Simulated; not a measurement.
# Simulated STM of V monolayer on Al(100), started antiferromagnetic, part 2 of 3

Wanted: filled- and empty-state images of V monolayer on Al(100), started antiferromagnetic.

Plane-wave DFT, PBE, built-in PAW (the session's first sound run).

So far, work function, upper face (eV): step 2 (relaxing the slab) 4.55.

### 3. Images and spectra (continued)

Band density in the ca plane at fractional y = 0.000, with atoms of Al and V within 0.2 Å of it.

Values in units of 1e-1 Å⁻³, 6 rows by 16 columns, each cell a mean:
```
0.2 0.1 0.2 0.1 0.2 0.1 0.1 0.2 2.9 3.9 0.5 0.1 0.0 0.0 0.0 0.0
0.2 0.2 0.2 0.2 0.2 0.2 0.2 0.1 0.3 0.5 0.3 0.1 0.0 0.0 0.0 0.0
0.1 0.1 0.1 0.1 0.1 0.1 0.2 0.0 0.1 0.3 0.2 0.0 0.0 0.0 0.0 0.0
0.1 0.1 0.1 0.1 0.1 0.1 0.2 0.1 0.1 0.3 0.2 0.0 0.0 0.0 0.0 0.0
0.2 0.2 0.2 0.2 0.2 0.2 0.2 0.2 0.5 0.8 0.3 0.1 0.0 0.0 0.0 0.0
0.2 0.1 0.2 0.1 0.2 0.1 0.1 0.3 4.5 6.1 0.5 0.1 0.0 0.0 0.0 0.0
```
Columns run along c (16.0 Å, from fractional 0.30 to 0.94 of the cell), rows up along a (4.0 Å). Atoms in or near the plane, at fractional coordinates: Al at (0.34, 0.00), Al at (0.42, 0.50), Al at (0.50, 0.00), Al at (0.59, 0.50), V at (0.66, 0.00).

By hand: a state at energy E under a flat barrier decays with κ = 0.512 √(barrier in eV) Å⁻¹. For the window at +0.2 V the mean barrier is 4.60 − (+0.10) = 4.50 eV, so κ = 1.09 Å⁻¹ for states at the zone centre; the fit gives 1.10 Å⁻¹. The two agree.

Over the biases and setpoints the corrugation runs from 0.0018 to 0.14 Å.

### 4. Another functional: hamiltonian.xc = "lda"

This step: plane-wave DFT, LDA, built-in PAW; Tersoff-Hamann images, but for the change named below.

The geometry is kept and the functional is LDA; other changes against the main runs: but for the change named below files.

Input file input.yaml:

```yaml
crystal:
  lattice:
    - [4.05, 0.0, 0.0]
    - [0.0, 4.05, 0.0]
    - [0.0, 0.0, 25.1]
  atoms:
    - { symbol: Al, position: [0.0, 0.0, 0.3386454183] }
    - { symbol: Al, position: [0.5, 0.5, 0.3386454183] }
    - { symbol: Al, position: [0.0, 0.5, 0.4193227092] }
    - { symbol: Al, position: [0.5, 0.0, 0.4193227092] }
    - { symbol: Al, position: [0.0, 0.0, 0.5027102873] }
    - { symbol: Al, position: [0.5, 0.5, 0.5027102765] }
    - { symbol: Al, position: [0.0, 0.5, 0.5868543697] }
    - { symbol: Al, position: [0.5, 0.0, 0.5868543697] }
    - { symbol: V, position: [0.0, 0.0, 0.6585953503], spin: 3.0 }
    - { symbol: V, position: [0.5, 0.5, 0.6585952539], spin: -3.0 }
magnetization:
  spin_polarized: true
kpoints:
  mp_grid: { grid: [16, 16, 1] }
hamiltonian:
  xc: lda
scf:
  occupations: { method: fermi_dirac, width: 0.05 }
  convergence: { dr2_threshold: 1.0e-09 }
  n_extra_bands: 22
efield:
  axis: 3
  dipole_correction: true
  ramp_position: 0.97
  ramp_width: 0.06
output:
  band_densities: [{ e_range: [-0.7, 0] }, { e_range: [0, 0.7] }]
  write_potential: true
  write_density: true
  volumetric_format: npy
```

Run with:

```
$ dft run input.yaml --threads 4 --pin off --max-ram 6144MiB --backend cpu --events-out ev --progress --plain --runs-dir out
```

Wall time 100 s (4 threads of Arm Neoverse V1, shared host); peak memory 2.1 GiB; 6.5 min of CPU time.

This step gave:

* energy at zero smearing: -9819.0757 eV
* work function, upper face: 4.834 eV
* work function, lower face: 4.511 eV
* dipole along the normal: -0.02930 e·Å
* decay constant at -0.7 V: 1.146 Å⁻¹
* decay constant at +0.7 V: 1.133 Å⁻¹
* step between the vacuum levels: 0.3232 eV

Tip height over the top atom over a1 and a2. Constant current at the density 1.264e-03 e/Å^3, sample bias -0.7 V.

Ten even steps from '_' (2.9970 Å) to '@' (3.0060 Å), each cell a mean:
```
@@@@%%%%##++==--::::....______________....::::--==++##%%%%@@
%%%%%%##**++==--::........__________........::--==++**##%%%%
####****++==--::::..........______..........::::--==++****##
++++++++==--::::..............................::::--==++++++
--------::::::............::::::::::............::::::------
::::::::::::......::::::--------------::::::......::::::::::
................::::----======++======----::::..............
..............::::--==++****######****++==--::::............
______........::--==++****##%%%%%%##****++==--::........____
________....::::--==++##%%%%@@@@@@%%%%##++==--::::....______
________....::::--==**##%%%%@@@@@@%%%%##**==--::::....______
________....::::--==++##%%%%@@@@@@%%%%##++==--::::....______
______........::--==++**##%%%%%%%%%%##**++==--::........____
____..........::::--==++****######****++==--::::..........__
................::::--==++++++++++++++==--::::..............
::::::............::::::--------------::::::............::::
--------::::::......::::::::::::::::::::::......::::::------
++======----::::..............................::::----======
####****++==--::::..........................::::--==++****##
%%%%##****++==--::........__________........::--==++****##%%
@@@@%%%%##++==--::::....______________....::::--==++##%%%%@@
@@@@%%%%##**==--::::....______________....::::--==**##%%%%@@
```
Columns: a1 from 0 to 0.967; rows upwards: a2 from 0 to 0.967.

Tip height over the top atom over a1 and a2. Constant current at the density 1.264e-03 e/Å^3, sample bias -0.7 V, tip polarisation 0.4 along the up spin.

Values in Å, 12 rows by 16 columns, each cell a mean:
```
3.042 3.039 3.033 3.025 3.016 3.007 3.001 2.997 2.996 2.998 3.003 3.011 3.020 3.029 3.037 3.041
3.035 3.032 3.026 3.018 3.009 3.001 2.995 2.991 2.991 2.993 2.998 3.005 3.014 3.022 3.029 3.034
3.023 3.020 3.015 3.007 2.999 2.992 2.986 2.982 2.982 2.984 2.988 2.995 3.003 3.011 3.018 3.022
3.011 3.009 3.004 2.997 2.990 2.983 2.977 2.974 2.973 2.975 2.979 2.986 2.993 3.000 3.006 3.010
3.002 3.000 2.995 2.989 2.982 2.975 2.969 2.966 2.966 2.967 2.972 2.978 2.985 2.992 2.997 3.001
2.998 2.995 2.991 2.985 2.978 2.971 2.966 2.963 2.962 2.964 2.968 2.974 2.981 2.988 2.993 2.997
2.999 2.996 2.992 2.986 2.979 2.972 2.967 2.963 2.963 2.965 2.969 2.975 2.982 2.989 2.994 2.998
3.005 3.003 2.998 2.991 2.984 2.977 2.972 2.969 2.968 2.970 2.974 2.980 2.987 2.995 3.000 3.004
3.016 3.013 3.008 3.001 2.994 2.986 2.981 2.977 2.976 2.979 2.983 2.990 2.997 3.005 3.011 3.015
3.028 3.025 3.019 3.012 3.003 2.996 2.990 2.986 2.985 2.988 2.992 2.999 3.007 3.016 3.022 3.027
3.039 3.036 3.030 3.021 3.013 3.004 2.998 2.994 2.993 2.996 3.001 3.008 3.017 3.025 3.033 3.038
3.044 3.041 3.035 3.026 3.017 3.008 3.002 2.998 2.997 2.999 3.005 3.012 3.021 3.030 3.038 3.043
```
Columns: a1 from 0 to 0.967; rows upwards: a2 from 0 to 0.967.

Tip height over the top atom over a1 and a2. Constant current at the density 5.399e-04 e/Å^3, sample bias +0.7 V.

Ten even steps from '0' (2.94 Å) to '9' (3.04 Å), each cell a mean:
```
999988765432100000123456788999
999888765432211011223456788899
888887766543322222334566778888
777777766554433333445566777777
666666666665555555556666666666
555566666666666666666666666555
444445566777777777777766554444
222344566778888888887766544322
111234456778899999887765443211
000123456788999999988765432100
000123456788999999988765432100
000123456788999999988765432100
011223456788899999888765432211
222334566778888888887766543322
333445566777777777777766554433
555556666666666666666666665555
666666666666555555566666666666
777777766554444444445566777777
888887766544322222344566778888
999887765443211111234456778899
999988765432100000123456788999
999988765432100000123456788999
```
Columns: a1 from 0 to 0.967; rows upwards: a2 from 0 to 0.967.

Tip height over the top atom over a1 and a2. Constant current at the density 5.399e-04 e/Å^3, sample bias +0.7 V, tip polarisation 0.4 along the up spin.

Ten even steps from '0' (2.94 Å) to '9' (3.11 Å), each cell a mean:
```
999988765432100000123456788999
999887765432100000123456778899
888877654432100000123445677888
777766554322100000122345566777
666665543321100000112334556666
555544433221100000112233444555
333333322211100000111222333333
222222221111000000011112222222
111111111110000000001111111111
000000000000000000000000000000
000000000000000000000000000000
000000000000000000000000000000
111111111100000000000111111111
222222111111000000011111122222
333333222211100000111222233333
554444333221100000112233344445
666655443321100000112334455666
777766554322100000122345566777
888877654332100000123345677888
999887665432100000123456678899
999988765432100000123456788999
999988765432100000123456788999
```
Columns: a1 from 0 to 0.967; rows upwards: a2 from 0 to 0.967.

Site moment by atom:

```
atom  site moment (μB)
 Al1             -0.02
 Al2              0.02
 Al3              0.00
 Al4              0.00
 Al5              0.00
 Al6              0.00
 Al7              0.00
 Al8              0.00
  V9              1.59
 V10             -1.59
```

The work function comes to 4.83 eV, +0.23 eV from the first level.

### 5. Another functional: hamiltonian.xc = "r2scan"

This step: plane-wave DFT, r2SCAN, built-in PAW; Tersoff-Hamann images, but for the change named below.

The geometry is kept and the functional is r2SCAN; other changes against the main runs: but for the change named below files and cutoff 420 → 500.

Edit input.yaml of step 4 so:

```diff
@@ -21,3 +21,3 @@
 hamiltonian:
-  xc: lda
+  xc: r2scan
 scf:
```

It took 3.4 min on 4 threads; peak memory 3.2 GiB; 14 min of CPU time.

Numbers from this step:

```
energy at zero smearing        : -10153.9659 eV
work function, upper face      : 4.635 eV
work function, lower face      : 4.439 eV
dipole along the normal        : -0.01779 e·Å
decay constant at -0.7 V       : 1.143 Å⁻¹
decay constant at +0.7 V       : 1.120 Å⁻¹
step between the vacuum levels : 0.1963 eV
```

Tip height over the top atom over a1 and a2. Constant current at the density 1.273e-03 e/Å^3, sample bias -0.7 V.

Ten even steps from '_' (2.9970 Å) to '@' (3.0050 Å), each cell a mean:
```
@@%%%%##**++==----------++++++++++++++----------==++**##%%%%
%%%%##**++==----::::----==============----::::----==++**##%%
******++--::::......::::--==========--::::......::::--++****
======--::::..______..::::----------::::..______..::::--====
====--::....________....::::------::::....________....::--==
----::::....________....::----------::....________....::::--
------::....______....::--==========--::....______....::----
--------::::......::::--==++++++++++==--::::......::::------
========--::::::::----++**##########**++----::::::::--======
++++====----------====**##%%%%@@%%%%##**====----------====++
****====----------====**##%%@@@@@@%%##**====----------====**
++++====----------====**##%%%%@@%%%%##**====----------====++
========----::::----==++**##%%%%%%##**++==----::::----======
--------::::......::::--++**********++--::::......::::------
------::::..______..::::--==========--::::..______..::::----
----::::....________....::--======--::....________....::::--
------::....________....::::------::::....________....::----
======--::....______....::----------::....______....::--====
++++++==--::::......::::--------------::::......::::--==++++
######**++----::::::::--==============--::::::::----++**####
@@%%%%##**====----------====++++++====----------====**##%%%%
@@@@%%##**====----------====******====----------====**##%%@@
```
Columns: a1 from 0 to 0.967; rows upwards: a2 from 0 to 0.967.

Tip height over the top atom over a1 and a2. Constant current at the density 1.273e-03 e/Å^3, sample bias -0.7 V, tip polarisation 0.4 along the up spin.

Ten even steps from '_' (2.94 Å) to '@' (3.06 Å), each cell a mean:
```
@@@@@@@@@@%%%%####****++++++++++++++++++****####%%%%@@@@@@@@
@@@@@@@@%%%%####****++++++++======++++++++****####%%%%@@@@@@
@@@@%%%%%%####****++++++==============++++++****####%%%%%%@@
%%%%%%######****++++======----------======++++****######%%%%
##########****++++====--------::--------====++++****########
####******++++====----::::::::::::::::::----====++++******##
********++++====----::::..............::::----====++++******
**++++++++====----::::......______......::::----====++++++++
++++++++====----::::....______________....::::----====++++++
++++++====----::::....__________________....::::----====++++
++++++====----::::....__________________....::::----====++++
++++++====----::::....__________________....::::----====++++
++++++++====----::::....______________....::::----====++++++
++++++++======--::::......__________......::::--======++++++
******++++++====--::::::..............::::::--====++++++****
**********++++====----::::::::::::::::::----====++++********
########****++++====------::::::::::------====++++****######
%%%%%%######****++++====--------------====++++****######%%%%
%%%%%%%%%%####****++++==================++++****####%%%%%%%%
@@@@@@@@%%%%####****++++++==========++++++****####%%%%@@@@@@
@@@@@@@@%%%%%%##******++++++++++++++++++******##%%%%%%@@@@@@
@@@@@@@@@@%%%%####****++++++++++++++++++****####%%%%@@@@@@@@
```
Columns: a1 from 0 to 0.967; rows upwards: a2 from 0 to 0.967.

Tip height over the top atom over a1 and a2. Constant current at the density 5.236e-04 e/Å^3, sample bias +0.7 V.

Values in Å, 12 rows by 16 columns, each cell a mean:
```
3.006 3.006 3.005 3.003 2.999 2.996 2.993 2.990 2.990 2.991 2.994 2.997 3.001 3.004 3.005 3.006
3.005 3.005 3.004 3.003 3.001 2.998 2.995 2.994 2.993 2.994 2.997 2.999 3.002 3.003 3.004 3.005
3.001 3.002 3.002 3.002 3.002 3.001 3.000 2.999 2.999 2.999 3.000 3.002 3.002 3.002 3.002 3.001
2.997 2.997 2.999 3.001 3.002 3.003 3.003 3.003 3.003 3.003 3.003 3.003 3.002 3.000 2.998 2.997
2.991 2.993 2.995 2.998 3.002 3.004 3.005 3.006 3.006 3.005 3.004 3.003 3.000 2.997 2.994 2.992
2.989 2.990 2.994 2.997 3.001 3.004 3.006 3.006 3.007 3.006 3.005 3.003 2.999 2.995 2.992 2.989
2.990 2.991 2.994 2.997 3.001 3.004 3.005 3.006 3.006 3.006 3.005 3.003 2.999 2.996 2.993 2.990
2.993 2.994 2.997 2.999 3.002 3.003 3.004 3.005 3.005 3.005 3.004 3.003 3.001 2.998 2.995 2.994
2.999 2.999 3.000 3.002 3.002 3.002 3.002 3.001 3.001 3.002 3.002 3.002 3.002 3.001 3.000 2.999
3.003 3.003 3.003 3.003 3.002 3.000 2.998 2.997 2.997 2.997 2.999 3.001 3.002 3.003 3.003 3.003
3.006 3.005 3.004 3.003 3.000 2.997 2.994 2.992 2.991 2.993 2.995 2.998 3.002 3.004 3.005 3.006
3.007 3.006 3.005 3.003 2.999 2.995 2.992 2.989 2.989 2.990 2.994 2.997 3.001 3.004 3.006 3.006
```
Columns: a1 from 0 to 0.967; rows upwards: a2 from 0 to 0.967.

Tip height over the top atom over a1 and a2. Constant current at the density 5.236e-04 e/Å^3, sample bias +0.7 V, tip polarisation 0.4 along the up spin.

Ten even steps from '_' (2.92 Å) to '@' (3.08 Å), each cell a mean:
```
@@@@@@@@@@%%%%####****++++==========++++****####%%%%@@@@@@@@
@@@@@@@@%%%%%%##****++++==============++++****##%%%%%%@@@@@@
@@@@@@%%%%%%####****++======------======++****####%%%%%%@@@@
%%%%%%%%######****++======----------======++****######%%%%%%
%%########******++====--------::--------====++******########
######******++++====----::::::::::::::----====++++******####
********++++++====----::::..........::::----====++++++******
++++++++++====----::::::..............::::::----====++++++++
++++========----::::......__________......::::----========++
==========----::::::....______________....::::::----========
========------::::....__________________....::::------======
========------::::......______________......::::------======
============----::::....______________....::::----==========
++++++++======----::::......______......::::----======++++++
******++++++====----::::::..........::::::----====++++++****
##********++++++====----::::::::::::::----====++++++********
##########****++++====------::::::------====++++****########
%%%%%%%%######**++++====--------------====++++**######%%%%%%
@@@@%%%%%%######**++++======------======++++**######%%%%%%@@
@@@@@@@@%%%%####****++++==============++++****####%%%%@@@@@@
@@@@@@@@@@%%%%####**++++==============++++**####%%%%@@@@@@@@
@@@@@@@@@@%%%%####****++++==========++++****####%%%%@@@@@@@@
```
Columns: a1 from 0 to 0.967; rows upwards: a2 from 0 to 0.967.

Site moment by atom:

```
atom  site moment (μB)
 Al1             -0.03
 Al2              0.03
 Al3              0.00
 Al4              0.00
 Al5              0.00
 Al6              0.00
 Al7              0.00
 Al8              0.00
  V9              2.34
 V10             -2.34
```

The work function comes to 4.64 eV, +0.03 eV from the first level.

(Continued in part 3 of 3.)

[Logs are printed without paths, hosts, clocks, repeated set-up lines and the standing remarks that a program may print on its own settings, such as how far it seeks lower states.]

[Hosts, paths, dates, database ids (printed as entryN), source tags and the programs' standing remarks are cut or masked in the printed files.]
